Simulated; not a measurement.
## Simulated STM of WGe2N4, 2 layers, AA'

Aim: Tersoff-Hamann images and vacuum spectra of WGe2N4, 2 layers, AA'.

Main program and level: unnamed code; plane-wave DFT, PBE-D3(BJ), built-in PAW, in the first sound run; inputs show where later runs differ.

Most raw output is cut from this account.

### Step 1. Starting point

The cell holds 14 atoms: 8 N, 4 Ge and 2 W. Cell: a = 3.020 Å, b = 3.020 Å, c = 66.829 Å, α = 90.0°, β = 90.0°, γ = 120.0°. Vacuum lies along c.

Structure file:

```xyz
14
Lattice="3.0200 0.0000 0.0000 -1.5100 2.6154 0.0000 0.0000 0.0000 66.8291" Properties=species:S:1:pos:R:3
N     0.0000    0.0000   24.4500
Ge    0.0000    1.7436   25.0378
N     0.0000    1.7436   26.8778
W     0.0000    0.0000   28.1323
N     0.0000    1.7436   29.3868
Ge    0.0000    1.7436   31.2268
N     0.0000    0.0000   31.8145
N     0.0000    1.7436   35.0145
Ge    0.0000    0.0000   35.6023
N     0.0000    0.0000   37.4423
W     0.0000    1.7436   38.6968
N     0.0000    0.0000   39.9513
Ge    0.0000    0.0000   41.7913
N     0.0000    1.7436   42.3791
```

### Step 2. Relaxing the slab

The starting cell is a guess, so the in-plane lattice and the atoms are relaxed first, with the slab cut off from its images along the normal.

input.yaml

```yaml
crystal:
  lattice:
    - [3.02, 0.0, 0.0]
    - [-1.51, 2.6153967194, 0.0]
    - [0.0, 0.0, 66.8290571678]
  atoms:
    - { symbol: "N", position: [0.0, 0.0, 0.36585882] }
    - { symbol: Ge, position: [0.3333333333, 0.6666666667, 0.3746538585] }
    - { symbol: "N", position: [0.3333333333, 0.6666666667, 0.4021867922] }
    - { symbol: W, position: [0.0, 0.0, 0.4209585693] }
    - { symbol: "N", position: [0.3333333333, 0.6666666667, 0.4397303464] }
    - { symbol: Ge, position: [0.3333333333, 0.6666666667, 0.4672632801] }
    - { symbol: "N", position: [0.0, 0.0, 0.4760583185] }
    - { symbol: "N", position: [0.3333333333, 0.6666666667, 0.5239416815] }
    - { symbol: Ge, position: [0.0, 0.0, 0.5327367199] }
    - { symbol: "N", position: [0.0, 0.0, 0.5602696536] }
    - { symbol: W, position: [0.3333333333, 0.6666666667, 0.5790414307] }
    - { symbol: "N", position: [0.0, 0.0, 0.5978132078] }
    - { symbol: Ge, position: [0.0, 0.0, 0.6253461415] }
    - { symbol: "N", position: [0.3333333333, 0.6666666667, 0.63414118] }
  periodic: [true, true, false]
kpoints:
  mp_grid: { grid: [11, 11, 1] }
hamiltonian:
  xc: pbe
  dispersion: d3bj
scf:
  occupations: { method: fermi_dirac, width: 0.05 }
  convergence: { dr2_threshold: 1.0e-09 }
relax:
  f_tol: 0.015
  max_steps: 90
  cell: {}
output:
  write_potential: true
  write_density: true
  volumetric_format: npy
```

Command:

```
> dft run input.yaml --threads 4 --pin off --max-ram 6144MiB --backend cpu --events-out ev --progress --plain --runs-dir out
```

Wall time 1.7 min (4 threads of Arm Neoverse V2, shared host); peak memory 1.6 GiB.

The steps of the relaxation:

| step | energy less that of the first step (eV) | largest force component (eV/Å) | volume (Å³) |
| --- | --- | --- | --- |
| 1 | 0.0000 | 1.5742 | 527.85 |
| 2 | -0.2002 | 0.3224 | 518.42 |
| 3 | -0.2128 | 0.1111 | 519.24 |
| 4 | -0.2147 | 0.0204 | 520.92 |
| 5 | -0.2155 | 0.0070 | 520.39 |
| 6* | -0.2089 | 0.0067 | 520.39 |
| 7 | -0.2091 | 0.0028 | 520.24 |
| 8* | -0.2090 | 0.0028 | 520.24 |

Relaxation steps marked * repeat the geometry before them on a plane-wave basis chosen anew for their cell, so energy and pressure can jump there.

The run keeps the 12 symmetry operations that it works with, so distortions that break them were not tested.

| cell as run | before | after | change |
| --- | --- | --- | --- |
| a (Å) | 3.020 | 2.998 | -0.7 % |
| b (Å) | 3.020 | 2.998 | -0.7 % |

The atoms that moved most (Å, along periodic axes as changes of fractional coordinates times the final cell, across vacuum about the mean position):

| atom | dx | dy | dz | length |
| --- | --- | --- | --- | --- |
| N8 | 0.000 | 0.000 | -0.225 | 0.225 |
| N7 | 0.000 | 0.000 | 0.225 | 0.225 |
| N3 | 0.000 | 0.000 | 0.215 | 0.215 |
| N12 | 0.000 | 0.000 | -0.215 | 0.215 |
| Ge6 | 0.000 | 0.000 | 0.186 | 0.186 |
| Ge9 | 0.000 | 0.000 | -0.186 | 0.186 |
| W11 | 0.000 | 0.000 | -0.183 | 0.183 |
| W4 | 0.000 | 0.000 | 0.183 | 0.183 |

The relaxed structure:

```xyz
14
Lattice="2.9982 0.0000 0.0000 -1.4991 2.5965 0.0000 0.0000 0.0000 66.8291" Properties=species:S:1:pos:R:3
N     0.0000    0.0000   24.5799
Ge    0.0000    1.7310   25.2154
N     0.0000    1.7310   27.0926
W     0.0000    0.0000   28.3151
N     0.0000    1.7310   29.5374
Ge    0.0000    1.7310   31.4130
N     0.0000    0.0000   32.0396
N     0.0000    1.7310   34.7895
Ge    0.0000    0.0000   35.4160
N     0.0000    0.0000   37.2917
W     0.0000    1.7310   38.5139
N     0.0000    0.0000   39.7364
Ge    0.0000    0.0000   41.6137
N     0.0000    1.7310   42.2491
```

The lattice constant a goes from 3.020 to 2.998 Å.

### Step 3. Images and spectra

This step: plane-wave DFT, PBE-D3(BJ), built-in PAW; Tersoff-Hamann images.

In the Tersoff-Hamann model the current follows the density of the states between the Fermi level and the bias, at the tip's place. That density is a faint tail, so the mesh is dense, empty bands are added and converged tightly, and narrow windows give the spectrum.

The cell differs from the one that the last finished run ended in (c 66.829 → 34.669 Å).

input.yaml

```yaml
crystal:
  lattice:
    - [2.9981597521, 0.0, 0.0]
    - [-1.4990798761, 2.5964825099, 0.0]
    - [0.0, 0.0, 34.6692057016]
  atoms:
    - { symbol: "N", position: [0.0, 0.0, 0.2451743508] }
    - { symbol: Ge, position: [0.3333333333, 0.6666666667, 0.2635033172] }
    - { symbol: "N", position: [0.3333333333, 0.6666666667, 0.3176514701] }
    - { symbol: W, position: [0.0, 0.0, 0.3529130177] }
    - { symbol: "N", position: [0.3333333333, 0.6666666667, 0.3881665584] }
    - { symbol: Ge, position: [0.3333333333, 0.6666666667, 0.4422688517] }
    - { symbol: "N", position: [0.0, 0.0, 0.4603400932] }
    - { symbol: "N", position: [0.3333333333, 0.6666666667, 0.5396599068] }
    - { symbol: Ge, position: [0.0, 0.0, 0.5577311483] }
    - { symbol: "N", position: [0.0, 0.0, 0.6118334416] }
    - { symbol: W, position: [0.3333333333, 0.6666666667, 0.6470869823] }
    - { symbol: "N", position: [0.0, 0.0, 0.6823485299] }
    - { symbol: Ge, position: [0.0, 0.0, 0.7364966828] }
    - { symbol: "N", position: [0.3333333333, 0.6666666667, 0.7548256492] }
kpoints:
  mp_grid: { grid: [24, 24, 1] }
hamiltonian:
  xc: pbe
  dispersion: d3bj
scf:
  occupations: { method: fermi_dirac, width: 0.05 }
  convergence: { dr2_threshold: 1.0e-09 }
  n_extra_bands: 22
efield:
  axis: 3
  dipole_correction: true
  ramp_position: 0.97
  ramp_width: 0.06
output:
  band_densities:
    - { e_range: [-1.2, 0] }
    - { e_range: [-2.0, 0] }
    - { e_range: [-2.8, 0] }
    - { e_range: [0, 1.2] }
    - { e_range: [0, 2.0] }
    - { e_range: [0, 2.8] }
    - { e_range: [-3.0, -2.8] }
    - { e_range: [-2.8, -2.6] }
    - { e_range: [-2.6, -2.4] }
    - { e_range: [-2.4, -2.2] }
    - { e_range: [-2.2, -2.0] }
    - { e_range: [-2.0, -1.8] }
    - { e_range: [-1.8, -1.6] }
    - { e_range: [-1.6, -1.4] }
    - { e_range: [-1.4, -1.2] }
    - { e_range: [-1.2, -1.0] }
    - { e_range: [-1.0, -0.8] }
    - { e_range: [-0.8, -0.6] }
    - { e_range: [-0.6, -0.4] }
    - { e_range: [-0.4, -0.2] }
    - { e_range: [-0.2, 0.0] }
    - { e_range: [0.0, 0.2] }
    - { e_range: [0.2, 0.4] }
    - { e_range: [0.4, 0.6] }
    - { e_range: [0.6, 0.8] }
    - { e_range: [0.8, 1.0] }
    - { e_range: [1.0, 1.2] }
    - { e_range: [1.2, 1.4] }
    - { e_range: [1.4, 1.6] }
    - { e_range: [1.6, 1.8] }
    - { e_range: [1.8, 2.0] }
    - { e_range: [2.0, 2.2] }
    - { e_range: [2.2, 2.4] }
    - { e_range: [2.4, 2.6] }
    - { e_range: [2.6, 2.8] }
    - { e_range: [2.8, 3.0] }
  band_residual_tolerance: 0.0001
  dos: { projected: true, e_range: [-5, 4] }
  write_potential: true
  write_density: true
  volumetric_format: npy
```

Run time: 54 s. Hardware: 4 threads; peak memory 1.8 GiB.

This step gave:

| Quantity | Value |
| --- | --- |
| dipole along the normal | 1.19e-5 e·Å |
| decay constant at -1.2 V | 1.186 Å⁻¹ |
| decay constant at -2 V | 1.206 Å⁻¹ |
| decay constant at -2.8 V | 1.289 Å⁻¹ |
| decay constant at +1.2 V | 0.9544 Å⁻¹ |
| decay constant at +2 V | 0.9676 Å⁻¹ |
| decay constant at +2.8 V | 0.9596 Å⁻¹ |

Tip height over the top atom over a1 and a2. Constant current at the density 3.617e-05 e/Å^3, sample bias +1.2 V.

Values in Å, 12 rows by 16 columns, each cell a mean:
```
2.524 2.522 2.517 2.512 2.506 2.500 2.495 2.493 2.493 2.496 2.502 2.507 2.514 2.518 2.522 2.524
2.519 2.516 2.512 2.507 2.501 2.497 2.494 2.493 2.495 2.499 2.505 2.510 2.515 2.518 2.520 2.520
2.511 2.509 2.504 2.500 2.496 2.494 2.493 2.494 2.497 2.500 2.505 2.508 2.511 2.513 2.513 2.513
2.502 2.500 2.498 2.495 2.493 2.492 2.492 2.494 2.496 2.498 2.501 2.503 2.504 2.504 2.504 2.504
2.495 2.494 2.494 2.493 2.492 2.492 2.493 2.493 2.494 2.494 2.495 2.495 2.495 2.495 2.495 2.495
2.492 2.493 2.494 2.495 2.495 2.495 2.494 2.493 2.491 2.490 2.488 2.486 2.486 2.486 2.488 2.490
2.493 2.496 2.499 2.499 2.499 2.498 2.495 2.492 2.488 2.484 2.481 2.480 2.480 2.482 2.486 2.489
2.499 2.503 2.505 2.506 2.504 2.500 2.496 2.491 2.485 2.481 2.477 2.477 2.479 2.483 2.489 2.494
2.508 2.511 2.512 2.511 2.507 2.503 2.495 2.489 2.483 2.480 2.478 2.479 2.484 2.489 2.496 2.502
2.517 2.518 2.518 2.515 2.510 2.504 2.495 2.489 2.484 2.482 2.482 2.485 2.492 2.498 2.506 2.512
2.522 2.523 2.521 2.516 2.510 2.504 2.496 2.491 2.487 2.486 2.489 2.494 2.501 2.508 2.514 2.519
2.525 2.524 2.520 2.516 2.508 2.502 2.496 2.492 2.490 2.491 2.496 2.501 2.509 2.515 2.521 2.524
```
Columns: a1 from 0 to 0.958; rows upwards: a2 from 0 to 0.958.

Tip height over the top atom over a1 and a2. Constant current at the density 4.489e-04 e/Å^3, sample bias +2 V.

Ten even steps from '_' (2.42 Å) to '@' (2.56 Å):
```
************************************************
************######################**************
********##########%%%%%%%%##########************
******######%%%%%%%%%%%%%%%%%%######************
******####%%%%%%@@@@@@@@%%%%%%####******++++++++
****####%%%%@@@@@@@@@@@@@@%%%%####****++++++++++
++**####%%%%@@@@@@@@@@@@%%%%####**++++++====++++
++**####%%@@@@@@@@@@@@@@%%####**++++==========++
++**##%%%%@@@@@@@@@@@@%%%%##**++++==--------==++
++**##%%%%@@@@@@@@@@%%%%##**++====----::----====
++**##%%%%@@@@@@@@%%%%##**++==----::::::::----==
++**##%%%%%%@@%%%%%%##**++==--::::......::::--==
++**####%%%%%%%%####**++==--::....____....::--==
++**####%%%%%%####**++==--::....______....::--==
++**############**++==--::....________....::--==
++**##########**++++==--::..__________..::--==++
++****####****++++==--::..____________..::--==++
**************++==----::..__________..::----==++
************++++==--::::............::::--==++++
**********++++====----::::......::::----====++++
**********++++====------::::::::------====++++**
**********++++++======----------======++++++****
**********++++++++++============++++++++++******
**************++++++++++++++++++++++************
```
Columns: a1 from 0 to 0.958; rows upwards: a2 from 0 to 0.958.

Tip height over the top atom over a1 and a2. Constant current at the density 1.788e-05 e/Å^3, sample bias -1.2 V.

Ten even steps from '_' (2.44 Å) to '@' (2.57 Å):
```
::::::----====++++++********++++++====----::::::
::::----====++******######******++====----::::::
::----==++++**################**++++==----::::::
----==++++**####%%%%%%%%%%####**++++==----::::::
--====++**##%%%%@@@@@@@@%%%%##**++====--::::::::
--==++**##%%%%@@@@@@@@@@%%%%##**++==----::::::--
==++**####%%@@@@@@@@@@@@%%####**++==--::::::::--
==++**##%%@@@@@@@@@@@@@@%%##**++==--::::::::::--
==++**##%%@@@@@@@@@@@@%%##**++==----::::::::----
++**####%%@@@@@@@@@@%%####**++----::......::----
++**####%%@@@@@@@@%%####**++==--::........::--==
++**####%%%%%%%%%%####**++==--::....__....::--==
++****####%%%%####****++==--::..________..::--==
++++**##########**++++==--::..__________..::--==
==++************++==----::..____________..::----
==++++++++++++++==----::..______________..::----
======++++======----::....____________....::----
--==========----::::....______________....::::--
--------------::::::......________......::::::--
----------::::::::::..................::::::::::
::::::::::::::::::::::::::::::::::::::::::::::::
::::::::::::::::::------------------::::::::::::
::::::::::::----------========----------::::::::
::::::::------======++++++++++======------::::::
```
Columns: a1 from 0 to 0.958; rows upwards: a2 from 0 to 0.958.

Tip height over the top atom over a1 and a2. Constant current at the density 1.043e-06 e/Å^3, sample bias -2.8 V.

Values in Å, 12 rows by 16 columns, each cell a mean:
```
3.995 3.996 3.999 4.001 4.003 4.005 4.007 4.007 4.007 4.006 4.005 4.002 4.000 3.998 3.996 3.995
3.997 3.999 4.003 4.006 4.010 4.012 4.013 4.014 4.013 4.011 4.007 4.004 4.000 3.998 3.996 3.995
3.999 4.003 4.008 4.011 4.016 4.018 4.018 4.018 4.015 4.012 4.007 4.003 3.999 3.996 3.995 3.996
4.001 4.006 4.011 4.015 4.019 4.020 4.020 4.018 4.014 4.009 4.004 3.999 3.995 3.994 3.994 3.996
4.002 4.007 4.013 4.016 4.019 4.019 4.017 4.014 4.009 4.004 3.998 3.994 3.991 3.990 3.993 3.996
4.003 4.008 4.013 4.016 4.017 4.016 4.012 4.008 4.002 3.997 3.991 3.988 3.987 3.988 3.992 3.997
4.003 4.007 4.011 4.012 4.012 4.010 4.005 4.001 3.995 3.990 3.985 3.984 3.984 3.986 3.991 3.997
4.002 4.004 4.007 4.007 4.006 4.003 3.998 3.994 3.988 3.985 3.982 3.982 3.984 3.987 3.992 3.996
3.999 4.002 4.002 4.002 3.999 3.997 3.992 3.989 3.985 3.983 3.982 3.983 3.986 3.989 3.993 3.996
3.998 3.998 3.998 3.997 3.995 3.994 3.991 3.989 3.987 3.986 3.986 3.987 3.989 3.991 3.994 3.996
3.995 3.995 3.995 3.995 3.995 3.994 3.993 3.993 3.992 3.992 3.992 3.993 3.994 3.994 3.995 3.995
3.995 3.995 3.996 3.997 3.998 3.998 3.999 4.000 4.000 4.000 3.999 3.998 3.998 3.997 3.996 3.995
```
Columns: a1 from 0 to 0.958; rows upwards: a2 from 0 to 0.958.

Density over a1 and a2. Constant height 4 Å over the top atom, sample bias +2 V.

Values in units of 1e-5 e/Å³, 12 rows by 16 columns, each cell a mean:
```
2.7 2.7 2.7 2.7 2.7 2.7 2.7 2.7 2.7 2.7 2.7 2.7 2.7 2.7 2.7 2.7
2.7 2.7 2.7 2.7 2.7 2.7 2.7 2.7 2.7 2.7 2.7 2.7 2.7 2.7 2.7 2.7
2.7 2.7 2.7 2.7 2.7 2.7 2.7 2.7 2.7 2.7 2.7 2.7 2.7 2.7 2.6 2.7
2.7 2.7 2.7 2.7 2.7 2.7 2.7 2.7 2.7 2.7 2.7 2.7 2.6 2.6 2.6 2.7
2.7 2.7 2.7 2.7 2.7 2.7 2.7 2.7 2.7 2.7 2.7 2.6 2.6 2.6 2.6 2.7
2.7 2.7 2.7 2.7 2.7 2.7 2.7 2.7 2.7 2.7 2.6 2.6 2.6 2.6 2.6 2.7
2.7 2.7 2.7 2.7 2.7 2.7 2.7 2.7 2.6 2.6 2.6 2.6 2.6 2.6 2.6 2.7
2.7 2.7 2.7 2.7 2.7 2.7 2.7 2.6 2.6 2.6 2.6 2.6 2.6 2.6 2.6 2.7
2.7 2.7 2.7 2.7 2.7 2.7 2.6 2.6 2.6 2.6 2.6 2.6 2.6 2.6 2.6 2.7
2.7 2.7 2.7 2.7 2.7 2.6 2.6 2.6 2.6 2.6 2.6 2.6 2.6 2.6 2.6 2.7
2.7 2.7 2.7 2.7 2.6 2.6 2.6 2.6 2.6 2.6 2.6 2.6 2.6 2.6 2.6 2.7
2.7 2.7 2.7 2.7 2.7 2.7 2.7 2.7 2.7 2.7 2.7 2.7 2.7 2.7 2.7 2.7
```
Columns: a1 from 0 to 0.958; rows upwards: a2 from 0 to 0.958.

Local density of states 4 A over the top atom against energy, zero at the Fermi level of the run, which the smearing sets inside the gap; values in e/(Å³ eV):

| energy (eV) | mean over the cell | over N (atom 14) | over Ge (atom 13) |
| --- | --- | --- | --- |
| -2.90 | 1.8e-6 | 2.1e-6 | 1.7e-6 |
| -2.70 | 2.0e-6 | 2.1e-6 | 1.9e-6 |
| -2.50 | 0 | 0 | 0 |
| -2.30 | 0 | 0 | 0 |
| -2.10 | 2.2e-7 | 2.8e-7 | 2.5e-7 |
| -1.90 | 8.3e-8 | 1.1e-7 | 9.2e-8 |
| -1.70 | 1.5e-8 | 2.8e-8 | 1.3e-8 |
| -1.50 | 1.3e-8 | 2.0e-8 | 8.8e-9 |
| -1.30 | 7.1e-8 | 8.0e-8 | 6.5e-8 |
| -1.10 | 3.7e-7 | 3.9e-7 | 3.6e-7 |
| -0.90 | 1.6e-6 | 1.7e-6 | 1.6e-6 |
| -0.70 | 8.4e-7 | 8.5e-7 | 8.4e-7 |
| -0.50 | 0 | 0 | 0 |
| -0.30 | 0 | 0 | 0 |
| -0.10 | 0 | 0 | 0 |
| 0.10 | 0 | 0 | 0 |
| 0.30 | 0 | 0 | 0 |
| 0.50 | 0 | 0 | 0 |
| 0.70 | 2.7e-10 | 8.1e-10 | 1.2e-13 |
| 0.90 | 6.0e-9 | 6.6e-9 | 8.1e-9 |
| 1.10 | 1.2e-5 | 1.2e-5 | 1.2e-5 |
| 1.30 | 4.9e-5 | 4.9e-5 | 4.8e-5 |
| 1.50 | 2.7e-5 | 2.9e-5 | 2.6e-5 |
| 1.70 | 2.4e-5 | 2.5e-5 | 2.5e-5 |
| 1.90 | 2.2e-5 | 2.3e-5 | 2.1e-5 |
| 2.10 | 1.0e-5 | 1.1e-5 | 1.0e-5 |
| 2.30 | 7.3e-6 | 7.6e-6 | 7.8e-6 |
| 2.50 | 8.4e-6 | 7.8e-6 | 9.5e-6 |
| 2.70 | 1.7e-5 | 1.6e-5 | 1.8e-5 |
| 2.90 | 1.5e-5 | 1.5e-5 | 1.6e-5 |

States from -1.2 to 0 eV. Table of planar mean of the window's density by height over the top atom:

| height over the top atom (Å) | planar mean of the window's density (e/Å³) |
| --- | --- |
| 1.50 | 1.4e-4 |
| 1.75 | 8.4e-5 |
| 2.00 | 5.1e-5 |
| 2.25 | 3.1e-5 |
| 2.50 | 1.8e-5 |
| 2.75 | 1.0e-5 |
| 3.00 | 5.9e-6 |
| 3.25 | 3.3e-6 |
| 3.50 | 1.9e-6 |
| 3.75 | 1.0e-6 |
| 4.00 | 5.7e-7 |
| 4.25 | 3.1e-7 |
| 4.50 | 1.7e-7 |
| 4.75 | 9.4e-8 |
| 5.00 | 5.2e-8 |
| 5.25 | 2.8e-8 |
| 5.50 | 1.5e-8 |
| 5.75 | 8.5e-9 |
| 6.00 | 4.6e-9 |
| 6.25 | 2.5e-9 |
| 6.50 | 1.4e-9 |
| 6.75 | 7.6e-10 |
| 7.00 | 4.2e-10 |

[end of part 1 of 2]

[Logs are printed without paths, hosts, clocks, repeated set-up lines and the standing remarks that a program may print on its own settings, such as how far it seeks lower states.]

[Hosts, paths, dates, database ids (printed as entryN), source tags and the programs' standing remarks are cut or masked in the printed files.]
